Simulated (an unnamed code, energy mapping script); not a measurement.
# Gd2CCl2 monolayer: J from the energies of magnetic orders, part 3 of 3

How strongly do the moments of Gd2CCl2 monolayer couple under PBE+U (1.2 eV)? The plan is to run several orders and fit a Heisenberg model.

PBE with U = 1.2 eV on Gd f, ortho-atomic projectors; plane waves, U on orthogonalised atomic orbitals unless named otherwise, collinear spin, no spin–orbit coupling.

So far. Step 7 (Order 4: compensated +−−+, cell B of 10 atoms): The run ends antiferromagnetic, 4.87 meV a magnetic atom above the parallel order of its cell. Step 8 (Compensated +−+− start in cell B (10 atoms)): The run ends antiferromagnetic, 1.74 meV a magnetic atom above the parallel order of its cell.

### 9. Run 6 (uncompensated +++−; cell B, 10 atoms)

This order reverses 1.5 of the 3 neighbours at 3.50 Å, 2 of the 6 neighbours at 3.76 Å and 1.5 of the 3 neighbours at 5.14 Å, counted for an average magnetic atom.

File input.yaml:

```yaml
crystal:
  lattice:
    - [3.763299768, 0.0, 0.0]
    - [-3.763299768, 6.518226402, 0.0]
    - [0.0, 0.0, 21.324488]
  atoms:
    - { symbol: Gd, position: [0.666666667, 0.166666666, 0.435569], spin: 7.0 }
    - { symbol: Gd, position: [0.666666667, 0.666666667, 0.435569], spin: 7.0 }
    - { symbol: Gd, position: [0.333333333, 0.333333334, 0.564431], spin: 7.0 }
    - { symbol: Gd, position: [0.333333333, 0.833333333, 0.564431], spin: -7.0 }
    - { symbol: C, position: [0.0, 0.0, 0.5] }
    - { symbol: C, position: [0.0, 0.5, 0.5] }
    - { symbol: Cl, position: [0.333333333, 0.333333334, 0.351708] }
    - { symbol: Cl, position: [0.333333333, 0.833333333, 0.351708] }
    - { symbol: Cl, position: [0.666666667, 0.166666666, 0.648292] }
    - { symbol: Cl, position: [0.666666667, 0.666666667, 0.648292] }
magnetization:
  spin_polarized: true
kpoints:
  mp_grid: { grid: [8, 4, 1] }
hamiltonian:
  xc: pbe
  hubbard:
    sites:
      - { species: Gd, l: f, u_eff: 1.2 }
      - { site: 0, l: f, u_eff: 1.2, starting_ns: [{ spin: up, occupation_matrix: gd1_major }, { spin: down, occupation_matrix: gd1_minor }] }
      - { site: 1, l: f, u_eff: 1.2, starting_ns: [{ spin: up, occupation_matrix: gd1_major }, { spin: down, occupation_matrix: gd1_minor }] }
      - { site: 2, l: f, u_eff: 1.2, starting_ns: [{ spin: up, occupation_matrix: gd2_major }, { spin: down, occupation_matrix: gd2_minor }] }
      - { site: 3, l: f, u_eff: 1.2, starting_ns: [{ spin: up, occupation_matrix: gd2_minor }, { spin: down, occupation_matrix: gd2_major }] }
    projectors: ortho-atomic
    occupation_matrices:
      gd1_major:
        matrix:
          - [0.999, 0.0, 0.0, 0.0, 0.0, 0.0, 0.0]
          - [0.0, 0.999, 0.0, 0.0, 0.0, 0.0, 0.0]
          - [0.0, 0.0, 0.999, 0.0, 0.0, 0.0, 0.0]
          - [0.0, 0.0, 0.0, 0.998, 0.0, 0.0, 0.0]
          - [0.0, 0.0, 0.0, 0.0, 0.998, 0.0, 0.0]
          - [0.0, 0.0, 0.0, 0.0, 0.0, 0.999, 0.0]
          - [0.0, 0.0, 0.0, 0.0, 0.0, 0.0, 0.999]
      gd1_minor:
        matrix:
          - [0.009, 0.0, 0.0, 0.0, 0.0, 0.0, -0.009]
          - [0.0, 0.013, 0.0, 0.0, 0.007, 0.0, 0.0]
          - [0.0, 0.0, 0.013, 0.007, 0.0, 0.0, 0.0]
          - [0.0, 0.0, 0.007, 0.02, 0.0, 0.0, 0.0]
          - [0.0, 0.007, 0.0, 0.0, 0.02, 0.0, 0.0]
          - [0.0, 0.0, 0.0, 0.0, 0.0, 0.012, 0.0]
          - [-0.009, 0.0, 0.0, 0.0, 0.0, 0.0, 0.011]
      gd2_major:
        matrix:
          - [0.999, 0.0, 0.0, 0.0, 0.0, 0.0, 0.0]
          - [0.0, 0.999, 0.0, 0.0, 0.0, 0.0, 0.0]
          - [0.0, 0.0, 0.999, 0.0, 0.0, 0.0, 0.0]
          - [0.0, 0.0, 0.0, 0.998, 0.0, 0.0, 0.0]
          - [0.0, 0.0, 0.0, 0.0, 0.998, 0.0, 0.0]
          - [0.0, 0.0, 0.0, 0.0, 0.0, 0.999, 0.0]
          - [0.0, 0.0, 0.0, 0.0, 0.0, 0.0, 0.999]
      gd2_minor:
        matrix:
          - [0.009, 0.0, 0.0, 0.0, 0.0, 0.0, -0.009]
          - [0.0, 0.013, 0.0, 0.0, 0.007, 0.0, 0.0]
          - [0.0, 0.0, 0.013, 0.007, 0.0, 0.0, 0.0]
          - [0.0, 0.0, 0.007, 0.02, 0.0, 0.0, 0.0]
          - [0.0, 0.007, 0.0, 0.0, 0.02, 0.0, 0.0]
          - [0.0, 0.0, 0.0, 0.0, 0.0, 0.012, 0.0]
          - [-0.009, 0.0, 0.0, 0.0, 0.0, 0.0, 0.011]
scf:
  occupations: { method: fermi_dirac, width: 0.05 }
output:
  eigenvalues: true
```

Started as:

```bash
dft run input.yaml --threads 4 --pin off --max-ram 8192MiB --backend cpu --events-out ev --progress --plain --runs-dir out
```

Numbers of over 12 decimals in the logs are rounded to 6 here.

Log:

```text
[...]
Crystal: 10 atoms, lattice volume = 523.091 Å³
Basis set: ecut = 420 eV, 10299 PW (Γ)
Bands: 82, of which v1, the nominal top of the filled ones, is band 54 counted from 1 (53 counted from 0)
Symmetry: 2 space group operations
[...]
k-points: 13 of 32 (time reversal used)
[...]
Starting moments: Σ|m| = 28 μB on 4 of 10 sites
[...]
k-point 1 ↑: bands = [... 50 lower, -2.5899, -2.5570, -2.4819, -2.4651, -2.3369, -0.6594, -0.4665, -0.0391, ... 24 higher]
  k-point 2 ↑: bands = [... 50 lower, -2.8731, -2.5407, -2.5142, -2.4659, -2.4331, -0.4188, -0.3297, -0.2930, ... 24 higher]
  k-point 12 ↓: bands = [... 50 lower, 2.5383, 2.5763, 2.6064, 2.6309, 2.6430, 2.6551, 2.6669, 2.6680, ... 24 higher]
Occupation matrices written to <dir>
[key lines of the parts left out:]
SCF converged after 12 iterations
Magnetization: 14.0001 μB (61.0001 up, 46.9999 down)
Free energy (F): -42163.283778 eV
Fermi energy:    0.783855 eV
```

Run time: 41 s. Hardware: 4 threads of Arm Neoverse V1, shared host; peak memory 1.8 GiB; 2.6 min of CPU time.

The run ends ferrimagnetic, 2.89 meV a magnetic atom above the parallel order of its cell.

### 10. The fit

Each energy difference is a sum of couplings weighted by the pairs that the order reverses. A few near shells are fitted to the differences by least squares. Energies are those extrapolated to zero occupation width, not the free energies F.

Energies from the parallel order of the same cell:

| order | atoms | energy (meV a magnetic atom) | moments (μB) | moments kept as typed | opposed neighbours at 3.50, 3.76, 5.14 Å |
| --- | --- | --- | --- | --- | --- |
| parallel in cell A | 5 | 0.00 | 6.90 | yes | 0, 0, 0 |
| compensated +− in cell A | 5 | 4.68 | 6.91 | yes | 3, 0, 3 |
| parallel in cell B | 10 | 0.00 | 6.91 | yes | 0, 0, 0 |
| compensated +−−+ in cell B | 10 | 4.87 | 6.90 | yes | 2, 4, 0 |
| compensated +−+− in cell B | 10 | 1.74 | 6.91 | yes | 1, 4, 3 |
| uncompensated +++− in cell B | 10 | 2.89 | 6.90 to 6.91 | yes | 1.5, 2, 1.5 |

Fitted to E = −Σ J e·e over ordered pairs of unit vectors (J > 0 favours parallel moments):

| pair | distance (Å) | neighbours | J (meV) |
| --- | --- | --- | --- |
| Gd–Gd | 3.50 | 3 | 0.979 |
| Gd–Gd | 3.76 | 6 | 0.121 |
| Gd–Gd | 5.14 | 3 | -0.196 |

These orders cannot tell some unfitted shells from fitted ones: the value at 3.50 Å holds J(3.50) + 2 J(6.37) and the value at 3.76 Å holds J(3.76) + J(6.52); other unfitted shells add to the values wholly or in part.

Limits of this fit: couplings between layers, chains or clusters are absent from the fit or under 2 % of the largest, so temperatures below mark short-range order.

In mean field these couplings order at 23.8 K.

### 11. Finite temperature

Mean field ignores fluctuations and overstates the ordering temperature, so the model is also sampled. The heat capacity peaks where order sets in.

Classical unit spins with these couplings on 22×22×1 copies of a cell that holds the lowest order (968 spins), heat-bath sweeps, cooled from random directions, 1149 sweeps to settle and 3449 measured at each temperature, averaged over 4 runs.

| T (K) | heat capacity (k_B a spin) |
| --- | --- |
| 2.86 | 1.03 |
| 4.88 | 1.10 |
| 7.93 | 1.24 |
| 9.95 | 1.55 |
| 12.0 | 1.34 |
| 15.0 | 0.99 |
| 17.1 | 0.81 |
| 19.1 | 0.68 |
| 21.1 | 0.58 |
| 24.2 | 0.42 |
| 26.2 | 0.38 |

The smoothed heat capacity has a broad peak at 10.1 K. An isotropic layer has no long-range order above 0 K, so no order parameter is shown.

### 12. Outcome

| Quantity | Value |
| --- | --- |
| lowest order tried | parallel |
| largest fitted value (a combination of shells), Gd–Gd at 3.50 Å | 0.979 meV |
| ordering temperature, mean field | 23.8 K |
| heat-capacity peak, Monte Carlo | 10.1 K |

Of the orders tried, Gd2CCl2 monolayer prefers parallel moments under PBE+U (1.2 eV). The largest fitted value is 0.98 meV, at 3.50 Å. It is a combination of shells that these orders cannot split, so neither its size nor its sign can be laid on that pair alone. The orders also reverse pairs at 6.37 and 6.52 Å, which are not fitted, so the fitted values hold their part too. The 4 differences hold only 3 independent equations for a pair model, so the fit of 3 couplings has none to spare and its small miss tests the pair form alone. Moments change by under 0.1 % against the parallel run of the same cell, so their size stays put. The fitted couplings above 2 % of the largest link the moments within layers only, where isotropic couplings give no order above 0 K. The peak at 10.1 K marks where short-range order sets in on this finite lattice; real ordering needs anisotropy.

[Logs and program files are shortened in this print: banners, set-up blocks, solver, clock and traceback lines can be left out without a mark of their own.]

[Logs are printed without paths, hosts, clocks, repeated set-up lines and the standing remarks that a program may print on its own settings, such as how far it seeks lower states.]

[Hosts, paths, dates, database ids (printed as entryN), source tags and the programs' standing remarks are cut or masked in the printed files.]

[Where a cell is said to come from a database of computed structures, the database is the Materials Project.]
